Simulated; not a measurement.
# Si_i (6-fold void) (+2) in a 54-atom cell of SiC (F-43m)

One charge state (+2) of a self-interstitial in SiC (F-43m), run in a cell of 54 host atoms with 1 Si put in.

Main program and level: unnamed code; plane-wave PAW DFT, r2SCAN; relaxation and single points of a defect supercell at fixed charge in a uniform background.

### Step 1. The starting structure

The cell holds 55 atoms: 28 Si and 27 C. Its edges and angles: a = 9.242 Å, b = 9.242 Å, c = 9.242 Å, α = 60.0°, β = 60.0°, γ = 60.0°. It derives from SiC (space group F-43m). Nearest the centre at fractional (0.208, 0.208, 0.708): Si55 at 0.00 Å, C6 at 1.81 Å, Si23 at 1.81 Å, Si11 at 1.81 Å, C24 at 1.81 Å, C12 at 1.81 Å, Si29 at 1.81 Å, C22 at 2.83 Å. The cell carries charge +2.

Coordinates:

```xyz
55
Lattice="0.0000 6.5349 6.5349 6.5349 0.0000 6.5349 6.5349 6.5349 0.0000" Properties=species:S:1:pos:R:3 pbc="T T T"
Si    0.0000    0.0000    0.0000
C     1.0891    1.0891    1.0891
Si    2.1783    2.1783    0.0000
C     3.2674    3.2674    1.0891
Si    4.3566    4.3566    0.0000
C     5.4457    5.4457    1.0891
Si    2.1783    0.0000    2.1783
C     3.2674    1.0891    3.2674
Si    4.3566    2.1783    2.1783
C     5.4457    3.2674    3.2674
Si    6.5349    4.3566    2.1783
C     7.6240    5.4457    3.2674
Si    4.3566    0.0000    4.3566
C     5.4457    1.0891    5.4457
Si    6.5349    2.1783    4.3566
C     7.6240    3.2674    5.4457
Si    8.7132    4.3566    4.3566
C     9.8023    5.4457    5.4457
Si    0.0000    2.1783    2.1783
C     1.0891    3.2674    3.2674
Si    2.1783    4.3566    2.1783
C     3.2674    5.4457    3.2674
Si    4.3566    6.5349    2.1783
C     5.4457    7.6240    3.2674
Si    2.1783    2.1783    4.3566
C     3.2674    3.2674    5.4457
Si    4.3566    4.3566    4.3566
C     5.4457    5.4457    5.4457
Si    6.5349    6.5349    4.3566
C     7.6240    7.6240    5.4457
Si    4.3566    2.1783    6.5349
C     5.4457    3.2674    7.6240
Si    6.5349    4.3566    6.5349
C     7.6240    5.4457    7.6240
Si    8.7132    6.5349    6.5349
C     9.8023    7.6240    7.6240
Si    0.0000    4.3566    4.3566
C     1.0891    5.4457    5.4457
Si    2.1783    6.5349    4.3566
C     3.2674    7.6240    5.4457
Si    4.3566    8.7132    4.3566
C     5.4457    9.8023    5.4457
Si    2.1783    4.3566    6.5349
C     3.2674    5.4457    7.6240
Si    4.3566    6.5349    6.5349
C     5.4457    7.6240    7.6240
Si    6.5349    8.7132    6.5349
C     7.6240    9.8023    7.6240
Si    4.3566    4.3566    8.7132
C     5.4457    5.4457    9.8023
Si    6.5349    6.5349    8.7132
C     7.6240    7.6240    9.8023
Si    8.7132    8.7132    8.7132
C     9.8023    9.8023    9.8023
Si    5.9903    5.9903    2.7229
```

Screening for the image-charge correction: ε∞ = 7.06, ε0 = 10.43, computed on the host (DFPT, PBEsol, on the r2SCAN cell), and a cell off the functional's own equilibrium shifts the ionic part.

The cell's shortest repeat is 9.2 Å.

### Step 2. Relaxation, r2SCAN

Each atom starts 0.05 Å or so off its site in a random direction: a symmetric start keeps its symmetry, and would miss off-centre moves and Jahn–Teller distortions. Forces are taken on a 2×2×2 shifted mesh. The cell holds 2 electrons fewer than the neutral one, with a uniform background that keeps it neutral on the whole.

The input, qp2.relax/input.yaml:

```yaml
crystal:
  lattice:
    - [0.0, 2.17829624, 2.17829624]
    - [2.17829624, 0.0, 2.17829624]
    - [2.17829624, 2.17829624, 0.0]
  atoms:
    - { symbol: Si, position: [0.0, 0.0, 0.0] }
    - { symbol: C, position: [0.25, 0.25, 0.25] }
  supercell: [3, 3, 3]
  defects:
    - { interstitial: { symbol: Si, position: [0.208333, 0.208333, 0.708333] } }
total_charge: 2
basis:
  ecutwfc: 500
  xc_grid: 2
hamiltonian:
  xc: r2scan
  pseudopotentials: { kind: paw, paw: { folder: soft_1 } }
kpoints:
  mp_grid: { grid: [2, 2, 2], shift: [0.5, 0.5, 0.5] }
scf:
  occupations: { method: fixed }
  max_iter: 80
output:
  forces: true
  charged_corrections: { epsilon: 7.06, static_epsilon: 10.43 }
relax:
  f_tol: 0.02
  max_steps: 80
  random_displacement: { amplitude: 0.05, seed: 3415 }
checkpoint:
  write: "../qp2.relax.run"
  compress: false
  write_wavefunctions: true
  write_every: 100000
```

Launch:

```sh
> dft run input.yaml --threads 4 --pin off --max-ram 7536MiB --backend cpu --events-out ev --progress --plain --runs-dir out
```

Numbers of over 12 decimals in the logs are rounded to 6 here.

Output:

```text
[... repeated set-up lines and file paths are left out, and long positions are rounded to six places ...]
Engine: dft, x86_64-unknown-linux-gnu
Pseudopotentials: kind: paw
Pseudopotential: Si, paw, valence charge 4, recommended cutoff 500 eV (meta_gga), soft_1/Si.paw
Pseudopotential: C, paw, valence charge 4, recommended cutoff 500 eV (meta_gga), soft_1/C.paw
Functional definition: r2SCAN
  parameter k0 = 0.174
  parameter k1 = 0.065
  parameter a1 = 4.9479
  exchange = r2scan_x(k0 = k0, k1 = k1, a1 = a1)
  correlation = r2scan_c
Crystal: 55 atoms, lattice volume = 558.142 Å³
Basis set: ecut = 500 eV, 14163 PW (Γ), exchange–correlation on 144×144×144 points (8 copies of the dense FFT grid, shifted against one another)
Bands: 164, of which v1, the nominal top of the filled ones, is band 109 counted from 1 (108 counted from 0)
Symmetry: 1 space group operations
k-points: 4 of 8 (time reversal used)
Non-local potential: Si, projectors of the file, l = 0: 2, l = 1: 2, l = 2: 1
Non-local potential: C, projectors of the file, l = 0: 2, l = 1: 2, l = 2: 1
PAW form: soft (Blöchl's): semilocal exchange-correlation on the pseudo side does not see the compensation charge
PAW frozen core: Si, regenerated for the run's functional (the file was generated under x = pbe(κ = 0.804, μ = 0.219515), c = pbe(β = 0.066725))
PAW frozen core: C, regenerated for the run's functional (the file was generated under x = pbe(κ = 0.804, μ = 0.219515), c = pbe(β = 0.066725))
PAW one-centre angular grid: Si, 302 points (default); XC on 160 Gauss nodes
PAW one-centre angular grid: C, 302 points (default); XC on 219 of its mesh's 2255 points in the sphere
Initial density: superposition of atomic densities (chi_scale 0.1, normalization cell, long waves kept (reshape's long-wave potential 0.07 eV rms))
Initial wavefunctions: pseudopotential atomic-orbital guess
Functional: x = r2scan, c = r2scan; τ floored in thin density (d = 2e-4 eV/Å³)
SCF iter   1: F=—  HF=-24741.476010 eV  |F-HF|=—  |Δ(HF+E_count)|=         —  Δρ=1.36e-1  dr2=1.30e2  dr2_τ=1.41e1  ethr=3.10e-3  ⟨swp⟩=5.0  Hψ=2304  notcnv=0  defer=207
preconditioner: auto → Resta (q_TF=auto, 2.333 Å⁻¹)  ε∞=3.9  [insulator: Δε(μ)=1.654 eV  Ē_g=13.589 eV  n_scr=112 (ndim 8)  ℏωp=23.2 eV  f_vac=0.000  ε∞_Penn≈3.9]
SCF iter   2: F=—  HF=-24708.348846 eV  |F-HF|=—  |Δ(HF+E_count)|=    3.31e1  Δρ=5.09e-2  dr2=1.44e1  dr2_τ=1.45e0  ethr=3.10e-3  ⟨swp⟩=4.5  Hψ=1440  notcnv=0  defer=205
SCF iter   3: F=—  HF=-24708.684489 eV  |F-HF|=—  |Δ(HF+E_count)|=   3.36e-1  Δρ=1.85e-2  dr2=1.32e0  dr2_τ=5.28e-2  ethr=3.10e-3  ⟨swp⟩=3.0  Hψ=920  notcnv=0  defer=207
SCF iter   4: F=—  HF=-24708.940968 eV  |F-HF|=—  |Δ(HF+E_count)|=   2.56e-1  Δρ=2.76e-3  dr2=6.71e-2  dr2_τ=4.52e-3  ethr=6.04e-4  ⟨swp⟩=4.0  Hψ=1127  notcnv=0  defer=212
SCF iter   5: F=—  HF=-24708.937329 eV  |F-HF|=—  |Δ(HF+E_count)|=   3.64e-3  Δρ=7.22e-4  dr2=2.03e-3  dr2_τ=1.25e-4  ethr=3.08e-5  ⟨swp⟩=4.0  Hψ=802  notcnv=0  defer=212
SCF iter   6: F=—  HF=-24708.937985 eV  |F-HF|=—  |Δ(HF+E_count)|=   6.55e-4  Δρ=1.72e-4  dr2=1.76e-4  dr2_τ=1.88e-5  ethr=9.30e-7  ⟨swp⟩=2.0  Hψ=1100  notcnv=0  defer=212
SCF iter   7: F=—  HF=-24708.937989 eV  |F-HF|=—  |Δ(HF+E_count)|=   3.77e-6  Δρ=4.98e-5  dr2=1.40e-5  dr2_τ=1.41e-6  ethr=8.05e-8  ⟨swp⟩=2.0  Hψ=849  notcnv=0  defer=212
SCF iter   8: F=-24708.937989 eV  HF=-24708.937989 eV  |F-HF|=2.03e-7  |Δ(HF+E_count)|=   4.29e-7  Δρ=9.86e-6  dr2=6.57e-7  dr2_τ=6.69e-8  ethr=4.59e-9  ⟨swp⟩=4.5  Hψ=1955  notcnv=0
SCF 1 converged in 8 iterations: F = -24708.937989 eV  dr2 = 6.57e-7
  greatest PAW one-centre occupation: 0.750 electrons in one spin orbital (limit 2), on the Si atom at site 54 (counted from 0), in its partial waves of l = 0
relax step   1: F+E_penalty+E_count = -24708.93798874 eV  Δ(F+E_penalty+E_count) = +0.000e0 eV  max|allowed force component| = 1.628e1 eV/Å  Δτ_max = 0.0000 Å  (8 SCF iters, dr2 threshold 1.00e-5 eV, accepted)
[... the SCF cycles and remarks between the steps are left out from here to the last step ...]
relax step   2: F+E_penalty+E_count = -24716.13328213 eV  Δ(F+E_penalty+E_count) = -7.195e0 eV  max|allowed force component| = 5.648e0 eV/Å  Δτ_max = 0.1962 Å  (6 SCF iters, dr2 threshold 1.00e-4 eV, accepted)
relax step   3: F+E_penalty+E_count = -24717.78637001 eV  Δ(F+E_penalty+E_count) = -1.653e0 eV  max|allowed force component| = 1.516e0 eV/Å  Δτ_max = 0.2000 Å  (6 SCF iters, dr2 threshold 1.00e-4 eV, accepted)
relax step   4: F+E_penalty+E_count = -24718.21834515 eV  Δ(F+E_penalty+E_count) = -4.320e-1 eV  max|allowed force component| = 1.164e0 eV/Å  Δτ_max = 0.2000 Å  (5 SCF iters, dr2 threshold 1.00e-4 eV, accepted)
relax step   5: F+E_penalty+E_count = -24718.62898371 eV  Δ(F+E_penalty+E_count) = -4.106e-1 eV  max|allowed force component| = 1.179e0 eV/Å  Δτ_max = 0.1950 Å  (6 SCF iters, dr2 threshold 9.76e-5 eV, accepted)
relax step   6: F+E_penalty+E_count = -24719.10406537 eV  Δ(F+E_penalty+E_count) = -4.751e-1 eV  max|allowed force component| = 1.087e0 eV/Å  Δτ_max = 0.2000 Å  (6 SCF iters, dr2 threshold 1.00e-4 eV, accepted)
relax step   7: F+E_penalty+E_count = -24719.39757748 eV  Δ(F+E_penalty+E_count) = -2.935e-1 eV  max|allowed force component| = 3.056e-1 eV/Å  Δτ_max = 0.1664 Å  (6 SCF iters, dr2 threshold 1.00e-4 eV, accepted)
relax step   8: F+E_penalty+E_count = -24719.17903850 eV  Δ(F+E_penalty+E_count) = +2.185e-1 eV  max|allowed force component| = 1.058e0 eV/Å  Δτ_max = 0.0702 Å  (5 SCF iters, dr2 threshold 7.38e-6 eV, rejected (line search))
relax step   9: F+E_penalty+E_count = -24719.40839718 eV  Δ(F+E_penalty+E_count) = -1.082e-2 eV  max|allowed force component| = 1.036e-1 eV/Å  Δτ_max = 0.0202 Å  (7 SCF iters, accepted)
relax step  10: F+E_penalty+E_count = -24719.41000339 eV  Δ(F+E_penalty+E_count) = -1.606e-3 eV  max|allowed force component| = 9.899e-2 eV/Å  Δτ_max = 0.0093 Å  (5 SCF iters, dr2 threshold 8.49e-7 eV, accepted)
relax step  11: F+E_penalty+E_count = -24719.41200418 eV  Δ(F+E_penalty+E_count) = -2.001e-3 eV  max|allowed force component| = 2.310e-2 eV/Å  Δτ_max = 0.0036 Å  (4 SCF iters, dr2 threshold 1.13e-6 eV, accepted)
SCF iter   1: F=—  HF=-24719.412300 eV  |F-HF|=—  |Δ(HF+E_count)|=         —  Δρ=8.74e-5  dr2=4.82e-5  dr2_τ=2.56e-5  ethr=2.72e-7  ⟨swp⟩=5.0  Hψ=1311  notcnv=0  defer=212
SCF iter   2: F=—  HF=-24719.412067 eV  |F-HF|=—  |Δ(HF+E_count)|=   2.33e-4  Δρ=4.49e-5  dr2=9.76e-6  dr2_τ=1.28e-7  ethr=2.21e-8  ⟨swp⟩=2.0  Hψ=942  notcnv=0  defer=212
SCF iter   3: F=—  HF=-24719.412066 eV  |F-HF|=—  |Δ(HF+E_count)|=   9.66e-7  Δρ=9.51e-6  dr2=3.94e-7  dr2_τ=2.39e-8  ethr=4.48e-9  ⟨swp⟩=2.0  Hψ=896  notcnv=0  defer=212
SCF iter   4: F=-24719.412066 eV  HF=-24719.412066 eV  |F-HF|=2.02e-9  |Δ(HF+E_count)|=   1.09e-7  Δρ=2.51e-6  dr2=3.06e-8  dr2_τ=3.37e-9  ethr=4.59e-11  ⟨swp⟩=5.0  Hψ=2285  notcnv=0
SCF 12 converged in 4 iterations: F = -24719.412066 eV  dr2 = 3.06e-8
relax step  12: F+E_penalty+E_count = -24719.41206614 eV  Δ(F+E_penalty+E_count) = -6.196e-5 eV  max|allowed force component| = 8.008e-3 eV/Å  Δτ_max = 0.0017 Å  (4 SCF iters, accepted)
NSCF: frozen V_eff on 4 k-points
the band table was solved once a step of the walk had ended and its energy, with any forces and stress, was formed, with the checks that follow a solve (3932 applications of the Hamiltonian). They found nothing against the state; [...]
iter 1 solved again at ethr=1.40e-11 eV; its pass at ethr=3.10e-3 eV (dr2=3.06e-8 eV) is discarded
SCF iter   1: F=—  HF=-24719.412066 eV  |F-HF|=—  |Δ(HF+E_count)|=         —  Δρ=2.51e-6  dr2=3.06e-8  dr2_τ=3.37e-9  ethr=1.40e-11  ⟨swp⟩=1.0  Hψ=1828  notcnv=0
SCF iter   2: F=-24719.412066 eV  HF=-24719.412066 eV  |F-HF|=3.71e-9  |Δ(HF+E_count)|=   5.42e-9  Δρ=1.40e-6  dr2=8.39e-9  dr2_τ=2.50e-10  ethr=1.40e-11  ⟨swp⟩=3.2  Hψ=1587  notcnv=0
SCF 13 converged in 2 iterations: F = -24719.412066 eV  dr2 = 8.39e-9
NSCF: frozen V_eff on 4 k-points
the band table was solved once a step of the walk had ended and its energy, with any forces and stress, was formed, with the checks that follow a solve (2483 applications of the Hamiltonian). They found nothing against the state; [...]
SCF converged after 2 iterations
Free energy (F): -24719.412066 eV
Harris-Foulkes:  -24719.412066 eV  (|F-HF|=3.71e-9)
Internal energy: -24719.412066 eV  (E = F + TS)
E sigma→0 (E₀):  -24719.412066 eV
Fermi energy:    12.010533 eV
--- Per-component energies (eV) ---
  E_band       = 735.114513
  E_kinetic    = 3645.208364
  E_local      = -2547.834262  (includes V_loc(G=0)·N_el)
  E_nonlocal   = 1203.406989
  E_hartree    = 876.719046
  E_xc         = -2778.646103
  E_vxc        = -3214.963993  (∫ρ·V_xc dr)
  E_paw        = -17255.064348  (= ΣΔE_a)
  E_vpaw       = -253.836431  (= ΣTr[D̂ρ^β])
  E_aug_tail   = 0.000408  (compensation charges beyond the density's cutoff)
  E_vtau       = 149.695269  (kinetic-family band-sum trace: ∫τ·v_τ [+ j·A + Jᵃ·Aᵃ] dr)
  E_ewald      = -7860.393138
  E_core_change = -2.809022  (= ΣΔE_core)
  E_smearing   = -0.000000  (= −TS)
  E_closure    = 0.000000  (closes the sum)
  E_deformation_potential = 37.057243  (in the stress; not in F)
  Σ components = -24719.412066   (vs F -24719.412066, Δ=0.00e0)
--- Forces (eV/Å), atoms counted from 1 ---
  atom   1  Si    -0.00001612     0.00008328     0.00078845
  atom   2  C      0.00152346     0.00160255     0.00031642
  [... 3 atoms left out ...]
  atom   6  C      0.00108330     0.00101481    -0.00322507
  [... 3 atoms left out ...]
  atom  10  C      0.00023283     0.00073374     0.00048704
  atom  11  Si    -0.00101347     0.00075114     0.00314047
  atom  12  C      0.00522997     0.00138970     0.00160326
  [... 9 atoms left out ...]
  atom  22  C      0.00038179     0.00064384     0.00061847
  atom  23  Si     0.00073405    -0.00085273     0.00274497
  atom  24  C      0.00198528     0.00521404     0.00177010
  [... 4 atoms left out ...]
  atom  29  Si    -0.00257041    -0.00201002    -0.00393383
  [... 25 atoms left out ...]
  atom  55  Si    -0.00791214    -0.00616652     0.00300141
  max |Σ_I F_I| component: 5.30e-3 eV/Å
--- Charged-cell corrections in eV (Makov–Payne, q = +2.000 e, ε = 10.430) ---
  F (periodic)     = -24719.412066  (uncorrected; the corrections below are reported, never added to it)
  E_corr1          = +0.968625  (monopole, q²α_M/2εL)
  F Makov-Payne    = -24718.443441  (F + E_corr1; no measured alignment; for a localised charge, not one spread in a band: unchecked)
  no potential alignment in this run, which stands beside a crystal: run the host's input off dft write-host-input, and read the two finished runs by dft place-levels (neither reads a slab, a wire or a sheet, whose cell leaves a vacuum)
--- Band table (eV) ---
  k-point 0: bands = ["-7.4252", "-5.9139", "-5.1581", "-4.9479", [... 156 left out ...] "18.4398", "18.4398", "18.5880", "18.6273"]
  k-point 1: bands = ["-7.3618", "-5.9093", "-5.5269", "-5.1766", [... 156 left out ...] "18.2212", "18.2581", "18.3154", "18.3796"]
  [... further k-points left out ...]
--- Relaxed structure (12 steps of the walk, 11 accepted, 0 SCFs on fresh bases) ---
  F+E_penalty+E_count = -24719.41206614 eV   max|allowed force component| = 8.008e-3 eV/Å
  atoms:
    - { symbol: Si, position: [-0.014180, -0.014924, 0.015479] }
    - { symbol: C, position: [0.086290, 0.085544, 0.076076] }
    [... 3 atoms left out ...]
    - { symbol: C, position: [0.086768, 0.086023, 0.751047] }
    [... 3 atoms left out ...]
    - { symbol: C, position: [0.085478, 0.418501, 0.410824] }
    - { symbol: Si, position: [-0.014177, 0.350411, 0.650145] }
    - { symbol: C, position: [0.086309, 0.410983, 0.750590] }
    [... 9 atoms left out ...]
    - { symbol: C, position: [0.419243, 0.084737, 0.410825] }
    - { symbol: Si, position: [0.351156, -0.014920, 0.650146] }
    - { symbol: C, position: [0.411726, 0.085561, 0.750589] }
    [... 4 atoms left out ...]
    - { symbol: Si, position: [0.348344, 0.347598, 0.651089] }
    [... 25 atoms left out ...]
    - { symbol: Si, position: [0.167680, 0.166947, 0.832078] }
```

Wall time 2.1 min (4 threads of Intel Xeon Gold 6455B (Sapphire Rapids), shared host); peak memory 2.8 GiB.

Relaxation path:

| step | energy less that of the first step (eV) | largest force component (eV/Å) |
| --- | --- | --- |
| 1 | 0.0000 | 16.2776 |
| 2 | -7.1953 | 5.6477 |
| 3 | -8.8484 | 1.5162 |
| 4 | -9.2804 | 1.1637 |
| 5 | -9.6910 | 1.1785 |
| 6 | -10.1661 | 1.0867 |
| 7 | -10.4596 | 0.3056 |
| 8 | -10.2410 | 1.0584 |
| 9 | -10.4704 | 0.1036 |
| 10 | -10.4720 | 0.0990 |
| 11 | -10.4740 | 0.0231 |
| 12 | -10.4741 | 0.0080 |

Relaxation step 8 was tried and not accepted.

The atoms that moved most (Å, from the sites as typed, ahead of the random displacement, the mean shift of all atoms taken out):

| atom | dx | dy | dz | length |
| --- | --- | --- | --- | --- |
| Si55 | 0.537 | 0.537 | -0.533 | 0.928 |
| Si11 | 0.002 | -0.207 | 0.022 | 0.208 |
| Si23 | -0.207 | 0.002 | 0.022 | 0.208 |
| Si29 | -0.010 | -0.010 | 0.194 | 0.195 |
| Si1 | 0.002 | 0.002 | -0.187 | 0.187 |
| Si19 | -0.010 | 0.175 | 0.010 | 0.175 |
| Si7 | 0.174 | -0.010 | 0.010 | 0.175 |
| Si41 | -0.050 | 0.020 | 0.040 | 0.067 |

The largest force component ends at 0.0080 eV/Å, within the tolerance of 0.02 eV/Å. The energy fell by 10.47 eV, counted from the randomly displaced start.

Neighbours of Si55 at the end:

| atom | distance (Å) |
| --- | --- |
| C6 | 1.833 |
| C2 | 1.841 |
| C12 | 1.841 |
| C24 | 1.842 |
| Si7 | 2.361 |
| Si19 | 2.361 |
| Si29 | 2.361 |
| Si1 | 2.377 |
| Si11 | 2.377 |
| Si23 | 2.377 |

Among the atoms that came to bonding distance: Si1–Si55 2.38 Å (from 2.83); C2–Si55 1.84 Å (from 2.83); Si7–Si55 2.36 Å (from 2.83).

[end of part 1 of 2]

[Logs are printed without paths, hosts, clocks, repeated set-up lines and the standing remarks that a program may print on its own settings, such as how far it seeks lower states.]

[Hosts, paths, dates, database ids (printed as entryN), source tags and the programs' standing remarks are cut or masked in the printed files.]

[A defect's name tells the site on which it was built; relaxed atoms can leave that site.]

[For some hosts the program warned that the k-mesh of the response run may be too coarse for force constants and the static dielectric constant; such warnings are not shown here.]
